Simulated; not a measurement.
# P on Mo(110): change of the work function, part 3 of 4

Wanted: Δφ(θ) for P/Mo(110), starting from the hollow site.

Plane-wave DFT, PBE, built-in PAW.

So far, work function, upper face (eV): step 2 (the clean slab) 4.60; step 3 (37 atoms, coverage 0.111 ML, cell 3x3) 4.80.

## Step 4: Adsorbate added, k-mesh 6×6×1, coverage 0.25 ML

System of this step: Mo16P (P/Mo(110)). The cell holds 17 atoms: 16 Mo and 1 P. Its edges and angles: a = 5.456 Å, b = 5.456 Å, c = 26.844 Å, α = 90.0°, β = 90.0°, γ = 70.5°. Vacuum lies along c.

Another coverage, to see how the dipoles act on each other as their distance changes.

File input.yaml:

```yaml
crystal:
  lattice:
    - [4.4547727214, -3.15, 0.0]
    - [4.4547727214, 3.15, 0.0]
    - [0.0, 0.0, 26.8441654848]
  atoms:
    - { symbol: Mo, position: [0.0, 0.0, 0.3352683847] }
    - { symbol: Mo, position: [0.25, 0.25, 0.4182430766] }
    - { symbol: Mo, position: [0.0, 0.0, 0.5020460078] }
    - { symbol: Mo, position: [0.25, 0.25, 0.5819945442] }
    - { symbol: Mo, position: [0.0, 0.5, 0.3352683847] }
    - { symbol: Mo, position: [0.25, 0.75, 0.4182430766] }
    - { symbol: Mo, position: [0.0, 0.5, 0.5020460078] }
    - { symbol: Mo, position: [0.25, 0.75, 0.5819945442] }
    - { symbol: Mo, position: [0.5, 0.0, 0.3352683847] }
    - { symbol: Mo, position: [0.75, 0.25, 0.4182430766] }
    - { symbol: Mo, position: [0.5, 0.0, 0.5020460078] }
    - { symbol: Mo, position: [0.75, 0.25, 0.5819945442] }
    - { symbol: Mo, position: [0.5, 0.5, 0.3352683847] }
    - { symbol: Mo, position: [0.75, 0.75, 0.4182430766] }
    - { symbol: Mo, position: [0.5, 0.5, 0.5020460078] }
    - { symbol: Mo, position: [0.75, 0.75, 0.5819945442] }
    - { symbol: P, position: [0.42, 0.42, 0.6647316153] }
kpoints:
  mp_grid: { grid: [6, 6, 1] }
hamiltonian:
  xc: pbe
scf:
  occupations: { method: fermi_dirac, width: 0.1 }
  convergence: { dr2_threshold: 1.0e-08 }
efield:
  axis: 3
  dipole_correction: true
  ramp_position: 0.97
  ramp_width: 0.06
relax:
  f_tol: 0.02
  max_steps: 60
  constraints: [{ sites: [0, 1, 4, 5, 8, 9, 12, 13] }]
output:
  dos: { projected: true, e_range: [-8, 4] }
  write_potential: true
  write_density: true
  volumetric_format: npy
  elf: true
```

The run is started by

```sh
$ dft run input.yaml --threads 4 --pin off --max-ram 16384MiB --backend cpu --events-out ev --progress --plain --runs-dir out
```

Numbers of over 12 decimals in the logs are rounded to 6 here.

The program printed:

```text
[...]
Crystal: 17 atoms, lattice volume = 753.383 Å³
Basis set: ecut = 420 eV, 14741 PW (Γ), exchange–correlation on 80×80×360 points (8 copies of the dense FFT grid, shifted against one another)
Bands: 138, of which v1, the nominal top of the filled ones, is band 115 counted from 1 (114 counted from 0)
Symmetry: 2 space group operations
[...]
k-points: 13 of 36 (time reversal used)
[...]
SCF iter   1: F=—  HF=-80043.265311 eV  |F-HF|=—  |Δ(HF+E_count)|=         —  Δρ=4.00e-3  dr2=5.05e-1  ethr=1.77e-3  p=-0.039 e·Å  D=-9.41e-3 V/Å  ΔV_dip=0.25 eV  dr2_dipole=2.18e-3  V_vac-E_F(+/−)=5.06/4.81 eV  ⟨swp⟩=9.4  Hψ=8966  notcnv=0
[...]
SCF iter  10: F=-80043.244023 eV  HF=-80043.244023 eV  |F-HF|=8.22e-9  |Δ(HF+E_count)|=   2.33e-8  Δρ=4.09e-7  dr2=2.10e-9  ethr=4.37e-12  p=-0.120 e·Å  D=-2.87e-2 V/Å  ΔV_dip=0.77 eV  dr2_dipole=4.55e-10  V_vac-E_F(+/−)=5.43/4.65 eV  ⟨swp⟩=11.6  Hψ=12877  notcnv=0
SCF 1 converged in 10 iterations: F = -80043.244023 eV  dr2 = 2.10e-9
[...]
relax step   1: F+E_penalty+E_count = -80043.24402314 eV  Δ(F+E_penalty+E_count) = +0.000e0 eV  max|allowed force component| = 3.523e0 eV/Å  Δτ_max = 0.0000 Å  (10 SCF iters, accepted)
[...]
SCF iter  10: F=-80044.007246 eV  HF=-80044.007246 eV  |F-HF|=5.81e-9  |Δ(HF+E_count)|=   2.05e-8  Δρ=3.78e-7  dr2=1.84e-9  ethr=4.37e-12  p=-0.107 e·Å  D=-2.56e-2 V/Å  ΔV_dip=0.69 eV  dr2_dipole=2.13e-11  V_vac-E_F(+/−)=5.34/4.65 eV  ⟨swp⟩=11.8  Hψ=13026  notcnv=0
SCF 2 converged in 10 iterations: F = -80044.007246 eV  dr2 = 1.84e-9
relax step   2: F+E_penalty+E_count = -80044.00724607 eV  Δ(F+E_penalty+E_count) = -7.632e-1 eV  max|allowed force component| = 2.162e0 eV/Å  Δτ_max = 0.1949 Å  (10 SCF iters, accepted)
SCF iter   1: F=—  HF=-80044.378291 eV  |F-HF|=—  |Δ(HF+E_count)|=         —  Δρ=3.34e-3  dr2=3.33e-1  ethr=1.29e-3  p=-0.107 e·Å  D=-2.56e-2 V/Å  ΔV_dip=0.69 eV  dr2_dipole=4.36e-2  V_vac-E_F(+/−)=5.35/4.66 eV  ⟨swp⟩=4.9  Hψ=3541  notcnv=0
[...]
SCF iter  10: F=-80044.344155 eV  HF=-80044.344155 eV  |F-HF|=9.01e-9  |Δ(HF+E_count)|=   4.00e-8  Δρ=4.25e-7  dr2=2.40e-9  ethr=4.37e-12  p=-0.089 e·Å  D=-2.15e-2 V/Å  ΔV_dip=0.58 eV  dr2_dipole=2.74e-11  V_vac-E_F(+/−)=5.22/4.64 eV  ⟨swp⟩=11.5  Hψ=12999  notcnv=0
SCF 3 converged in 10 iterations: F = -80044.344155 eV  dr2 = 2.40e-9
relax step   3: F+E_penalty+E_count = -80044.34415464 eV  Δ(F+E_penalty+E_count) = -3.369e-1 eV  max|allowed force component| = 7.288e-1 eV/Å  Δτ_max = 0.1999 Å  (10 SCF iters, accepted)
[...]
relax step   4: F+E_penalty+E_count = -80044.47928413 eV  Δ(F+E_penalty+E_count) = -1.351e-1 eV  max|allowed force component| = 5.873e-1 eV/Å  Δτ_max = 0.1947 Å  (10 SCF iters, accepted)
[...]
relax step   5: F+E_penalty+E_count = -80044.55320300 eV  Δ(F+E_penalty+E_count) = -7.392e-2 eV  max|allowed force component| = 3.203e-1 eV/Å  Δτ_max = 0.2000 Å  (10 SCF iters, accepted)
[...]
relax step   6: F+E_penalty+E_count = -80044.58996295 eV  Δ(F+E_penalty+E_count) = -3.676e-2 eV  max|allowed force component| = 1.074e-1 eV/Å  Δτ_max = 0.2000 Å  (9 SCF iters, accepted)
SCF iter   1: F=—  HF=-80044.595129 eV  |F-HF|=—  |Δ(HF+E_count)|=         —  Δρ=1.11e-3  dr2=1.01e-2  ethr=3.39e-5  p=-0.074 e·Å  D=-1.78e-2 V/Å  ΔV_dip=0.48 eV  dr2_dipole=1.78e-8  V_vac-E_F(+/−)=5.12/4.64 eV  ⟨swp⟩=2.7  Hψ=3139  notcnv=0
[...]
SCF iter   8: F=-80044.593719 eV  HF=-80044.593719 eV  |F-HF|=8.89e-9  |Δ(HF+E_count)|=   3.40e-8  Δρ=6.50e-7  dr2=4.82e-9  ethr=4.37e-12  p=-0.076 e·Å  D=-1.81e-2 V/Å  ΔV_dip=0.49 eV  dr2_dipole=2.34e-11  V_vac-E_F(+/−)=5.13/4.64 eV  ⟨swp⟩=11.3  Hψ=13480  notcnv=0
SCF 7 converged in 8 iterations: F = -80044.593719 eV  dr2 = 4.82e-9
relax step   7: F+E_penalty+E_count = -80044.59371941 eV  Δ(F+E_penalty+E_count) = -3.756e-3 eV  max|allowed force component| = 1.575e-2 eV/Å  Δτ_max = 0.0250 Å  (8 SCF iters, accepted)
[...]
WARN: The output density's exchange-correlation potential varies sharply where the density is thin. Do not read a vacuum level from v_tot or v_xc, or from such a field of the output density. On a cell that repeats whose density bears no net charge and no dipole along the vacuum's axis use v_es (v_loc + v_h of the components); under efield.dipole_correction with no amplitude use v_es + v_field, which holds any externa [...]
SCF converged after 8 iterations
Free energy (F): -80044.593719 eV
[...]
Internal energy: -80044.196757 eV  (E = F + TS)
E sigma→0 (E₀):  -80044.395238 eV
Entropy (-TS):   -0.396963 eV (-23.351 meV/atom)
Fermi energy:    4.091816 eV
Dipole field:    D = -0.018149 V/Å  (p = -0.075563 e·Å, saw-weighted, corrected)
Work function:   Φ+ = 5.1274 eV   Φ− = 4.6402 eV
[...]
--- Forces (eV/Å), atoms counted from 1 ---
  atom   1  Mo     0.00013004     0.00000000     0.44675496
  atom   2  Mo     0.11613997     0.00000000    -0.64961480
  atom   3  Mo    -0.00092164     0.00000000    -0.01574946
  atom   4  Mo    -0.01357080     0.00000000     0.00050726
  atom   5  Mo    -0.00003806    -0.00008740     0.61509322
  atom   6  Mo     0.00297694     0.03282032    -0.38924059
  atom   7  Mo    -0.00409236    -0.00734576     0.00483348
  atom   8  Mo     0.00312416    -0.00372569     0.00728700
  atom   9  Mo    -0.00003806     0.00008740     0.61509322
  atom  10  Mo     0.00297694    -0.03282032    -0.38924059
  atom  11  Mo    -0.00409236     0.00734576     0.00483348
  atom  12  Mo     0.00312416     0.00372569     0.00728700
  atom  13  Mo     0.00013521     0.00000000     0.40117749
  atom  14  Mo    -0.11138740     0.00000000    -0.64931722
  atom  15  Mo     0.00500454     0.00000000    -0.00042778
  atom  16  Mo    -0.00136100     0.00000000    -0.01427899
  atom  17  P      0.00184240     0.00000000     0.00500755
  max |Σ_I F_I| component: 4.73e-5 eV/Å
--- Band table (eV; the first three rows and the last of 13) ---
  k-point 0: bands = [... 111 lower, 4.5416, 4.8924, 4.9586, 5.0096, 5.0492, 5.2169, 5.2822, 5.4102, ... 19 higher]
  k-point 1: bands = [... 111 lower, 4.4184, 4.5737, 4.6638, 4.7539, 4.9619, 5.0201, 5.0896, 5.1020, ... 19 higher]
  k-point 2: bands = [... 111 lower, 3.6980, 3.8052, 3.8392, 4.3026, 4.4540, 4.5472, 4.7315, 4.8583, ... 19 higher]
  k-point 12: bands = [... 111 lower, 3.3803, 3.3825, 3.4265, 3.4421, 3.4915, 3.5764, 3.6271, 3.9601, ... 19 higher]
--- Relaxed structure (7 steps of the walk, 7 accepted, 0 SCFs on fresh bases) ---
  F+E_penalty+E_count = -80044.59371941 eV   max|allowed force component| = 1.575e-2 eV/Å
  atoms:
    - { symbol: Mo, position: [0.0, 0.0, 0.3352683847] }
    - { symbol: Mo, position: [0.25, 0.25, 0.418243] }
    - { symbol: Mo, position: [0.000114773, 0.000114773, 0.500283] }
    - { symbol: Mo, position: [0.253430, 0.253430, 0.584156] }
    - { symbol: Mo, position: [0.0, 0.5, 0.3352683847] }
    - { symbol: Mo, position: [0.25, 0.75, 0.418243] }
    - { symbol: Mo, position: [3.1098512087546215e-5, 0.500216, 0.502930] }
    - { symbol: Mo, position: [0.238339, 0.761953, 0.582401] }
    - { symbol: Mo, position: [0.5, 0.0, 0.3352683847] }
    - { symbol: Mo, position: [0.75, 0.25, 0.418243] }
    - { symbol: Mo, position: [0.500216, 3.1098512087546215e-5, 0.502930] }
    - { symbol: Mo, position: [0.761953, 0.238339, 0.582401] }
    - { symbol: Mo, position: [0.5, 0.5, 0.3352683847] }
    - { symbol: Mo, position: [0.75, 0.75, 0.418243] }
    - { symbol: Mo, position: [0.500064, 0.500064, 0.501799] }
    - { symbol: Mo, position: [0.746993, 0.746993, 0.584214] }
    - { symbol: P, position: [0.500000, 0.500000, 0.646196] }
```

Run time: 6.2 min. Hardware: 4 threads of Arm Neoverse V1, shared host; peak memory 2.9 GiB; 24 min of CPU time.

The steps of the relaxation:

```
step  energy less that of the first step (eV)  largest force component (eV/Å)
   1                                   0.0000                          3.5227
   2                                  -0.7632                          2.1621
   3                                  -1.1001                          0.7288
   4                                  -1.2353                          0.5873
   5                                  -1.3092                          0.3203
   6                                  -1.3459                          0.1074
   7                                  -1.3497                          0.0157
```

The run keeps the 2 symmetry operations that it works with, so distortions that break them were not tested.

The atoms that moved most (Å):

```
atom      dx      dy      dz  length
 P17   0.713   0.000  -0.498   0.869
 Mo8   0.001   0.074   0.011   0.075
Mo12   0.001  -0.074   0.011   0.075
 Mo4   0.031   0.000   0.058   0.066
Mo16  -0.027   0.000   0.060   0.065
 Mo3   0.001   0.000  -0.047   0.047
 Mo7   0.001   0.001   0.024   0.024
Mo11   0.001  -0.001   0.024   0.024
```

Final coordinates:

```
Mo P
1.0
     4.45477   -3.15000    0.00000
     4.45477    3.15000    0.00000
     0.00000    0.00000   26.84417
Mo P
16 1
Direct
  0.00000 0.00000 0.33527
  0.25000 0.25000 0.41824
  0.00011 0.00011 0.50028
  0.25343 0.25343 0.58416
  0.00000 0.50000 0.33527
  0.25000 0.75000 0.41824
  0.00003 0.50022 0.50293
  0.23834 0.76195 0.58240
  0.50000 0.00000 0.33527
  0.75000 0.25000 0.41824
  0.50022 0.00003 0.50293
  0.76195 0.23834 0.58240
  0.50000 0.50000 0.33527
  0.75000 0.75000 0.41824
  0.50006 0.50006 0.50180
  0.74699 0.74699 0.58421
  0.50000 0.50000 0.64620
```

Numbers from this step:

```yaml
energy_at_zero_smearing: -80044.3952 eV
work_function_upper_face: 5.127 eV
work_function_lower_face: 4.640 eV
dipole_along_the_normal: -0.07556 e·Å
step_between_the_vacuum_levels: 0.4872 eV
```

The density of states has structure finer than the step of the table below, so its rows give means over 0.2 eV, whole bins alone (the curve runs from -8 to 1.5 eV). Peaks (eV: height): -3.76: 27.9, -3.25: 34.7, -3.19: 38.4, -2.92: 28.9, -2.68: 37.3, -2.29: 27.8, -1.95: 27.1.

Table of density of states by energy, zero at the Fermi level; means over each step:

```
energy (eV)  density of states (states/eV a cell)
       -6.8                                1.1e-4
       -6.6                                 0.502
       -6.4                                 0.961
       -6.2                                 0.963
       -6.0                                  1.07
       -5.8                                  1.12
       -5.6                                  1.24
       -5.4                                  2.28
       -5.2                                  2.65
       -5.0                                  7.19
       -4.8                                  16.0
       -4.6                                  17.7
       -4.4                                  17.3
       -4.2                                  20.7
       -4.0                                  19.3
       -3.8                                  24.0
       -3.6                                  21.6
       -3.4                                  14.9
       -3.2                                  25.1
       -3.0                                  25.1
       -2.8                                  26.3
       -2.6                                  22.9
       -2.4                                  20.0
       -2.2                                  21.3
       -2.0                                  20.1
       -1.8                                  23.0
       -1.6                                  23.5
       -1.4                                  21.9
       -1.2                                  19.1
       -1.0                                  16.6
       -0.8                                  13.1
       -0.6                                  13.7
       -0.4                                  13.0
       -0.2                                  11.7
        0.0                                  11.6
        0.2                                  15.6
        0.4                                  18.2
        0.6                                  20.6
        0.8                                  22.4
        1.0                                  24.7
        1.2                                  23.7
        1.4                                  24.6
```

Projected DOS per atom over height of the atomic layer and energy from the Fermi level. Layers: Mo4 Mo4 Mo4 Mo4 P from below.

Values in states/eV, 22 rows by 5 columns, each cell a mean:
```
1.42 1.52 1.43 1.43 0.35
1.39 1.33 1.37 1.41 0.37
1.46 0.95 0.87 1.14 0.32
1.07 0.52 0.44 0.80 0.30
1.20 0.54 0.47 0.80 0.49
1.19 0.55 0.60 1.07 0.76
1.73 0.84 0.88 1.38 0.88
1.60 1.16 1.37 1.43 0.94
1.36 1.16 1.19 1.33 0.96
1.59 1.45 1.24 1.30 0.97
1.00 1.69 1.77 1.30 0.98
1.07 1.22 1.10 1.12 0.79
1.25 1.48 1.29 1.25 0.77
0.59 1.46 1.51 0.98 0.57
0.42 1.23 1.35 0.66 0.33
0.11 0.30 0.34 0.14 0.07
0.04 0.13 0.12 0.03 0.02
0.03 0.11 0.10 0.02 0.01
0.02 0.08 0.07 0.01 0.01
0.00 0.00 0.00 0.00 0.00
0.00 0.00 0.00 0.00 0.00
0.00 0.00 0.00 0.00 0.00
```
Columns: height of the atomic layer (Å) from 9 to 17.3 (not evenly spaced); rows upwards: energy from the Fermi level (eV) from -7.96 to 1.45.

Electrostatic potential energy in the ca plane at fractional y = 0.500, with atoms of Mo and P within 0.2 Å of it. With pseudopotentials it is smooth inside the atoms' cores, unlike the true potential.

Ten even steps from '0' (-69 eV) to '9' (9 eV), each cell a mean:
```
20026999999840015899999999999999999999999999
53358999999863347999999999999999999999999999
87789998899987788999899999999999999999999999
98899998899998889999899999999999999999999999
87789998899987788999999888999999999999999999
53358999999863247999998645799999999999999999
20026999999730015899997301489999999999999999
10016899999720005899997200489999999999999999
41137999999841036899998522689999999999999999
75578999999975568999999877899999999999999999
88889998899998889999899999999999999999999999
88889998899998889999899999999999999999999999
75578999999975568999999999999999999999999999
31137999999851026899999999999999999999999999
10016899999730004899999999999999999999999999
```
Columns run along c (16.0 Å, from fractional 0.32 to 0.91 of the cell; values clipped at the 3rd and 97th percentile), rows up along a (5.5 Å). Atoms in or near the plane, at fractional coordinates: Mo at (0.34, 0.00), Mo at (0.50, 0.00), Mo at (0.34, 0.50), Mo at (0.50, 0.50), P at (0.65, 0.50).

ELF in the ca plane at fractional y = 0.500, with atoms of Mo and P within 0.2 Å of it. It is the smooth field of the valence electrons, not physical close to the nuclei.

Ten even steps from '0' (0.00) to '9' (0.93), each cell a mean:
```
76673343343267674243333310000000000000000000
57742343333236752333333321000000000000000000
33323433334323322433333333321000000000000000
33334433334433333433334566654210000000000000
33323433334323322433236788887521000000000000
57752343333236752333347767998742000000000000
76673343343267674233357402899852100000000000
85574343343376475233356300899852100000000000
67763343343257763233357635999752000000000000
35532433334224532333246888998631000000000000
33323433334433323433335677775320000000000000
33323433334433323433333455432100000000000000
35532433334224542333333322110000000000000000
67763343333257773233333211000000000000000000
85574343343376475243343310000000000000000000
```
Columns run along c (16.0 Å, from fractional 0.32 to 0.91 of the cell), rows up along a (5.5 Å). Atoms in or near the plane, at fractional coordinates: Mo at (0.34, 0.00), Mo at (0.50, 0.00), Mo at (0.34, 0.50), Mo at (0.50, 0.50), P at (0.65, 0.50).

Valence density in the ca plane at fractional y = 0.500, with atoms of Mo and P within 0.2 Å of it. It is the smooth field of the valence electrons, not physical close to the nuclei.

Ten steps, logarithmic in the rise over the least value, from '0' (0.0 e/Å³) to '9' (6.5 e/Å³), each cell a mean:
```
89986433333479996433332110000000000000000000
68864333333458875333332110000000000000000000
45543333333345543333433211000000000000000000
34433334433334433333433332110000000000000000
45543333333345543333334444321000000000000000
68874333333468875333344555431000000000000000
89986433333589996433345534542100000000000000
99996433333589997433345423542100000000000000
79985333333479985333344544532000000000000000
56654333333356754333334444421000000000000000
34443333433334443333333333210000000000000000
34443333433334443333433221100000000000000000
57754333333346764333332211000000000000000000
79985333333479986433332110000000000000000000
99996433333589997433322110000000000000000000
```
Columns run along c (16.0 Å, from fractional 0.32 to 0.91 of the cell), rows up along a (5.5 Å). Atoms in or near the plane, at fractional coordinates: Mo at (0.34, 0.00), Mo at (0.50, 0.00), Mo at (0.34, 0.50), Mo at (0.50, 0.50), P at (0.65, 0.50).

The relaxation took 7 steps and lowered the energy by 1.3 eV; the largest force on the free atoms ends at 0.016 eV/Å.

By hand: a sheet of dipoles makes a step −p/(ε₀A) in the electron's potential. With e/ε₀ = 180.95 V·Å, p = -0.07556 e·Å and A = 28.07 Å², that is −180.95 × (-0.07556) / 28.07 = +0.487 eV, and the two vacuum levels of the run differ by +0.487 eV.

The covered face has 5.13 eV, +0.53 eV against the clean one; the bare back face has moved by -0.06 eV, a measure of how thin the slab is.

[end of part 3 of 4]

[Logs are printed without paths, hosts, clocks, repeated set-up lines and the standing remarks that a program may print on its own settings, such as how far it seeks lower states.]

[Hosts, paths, dates, database ids (printed as entryN), source tags and the programs' standing remarks are cut or masked in the printed files.]

[Maps of the electrostatic potential energy from the program leave out the sawtooth potential of an applied field or a dipole correction, so their vacuum need not be flat; planar profiles and work functions include it.]
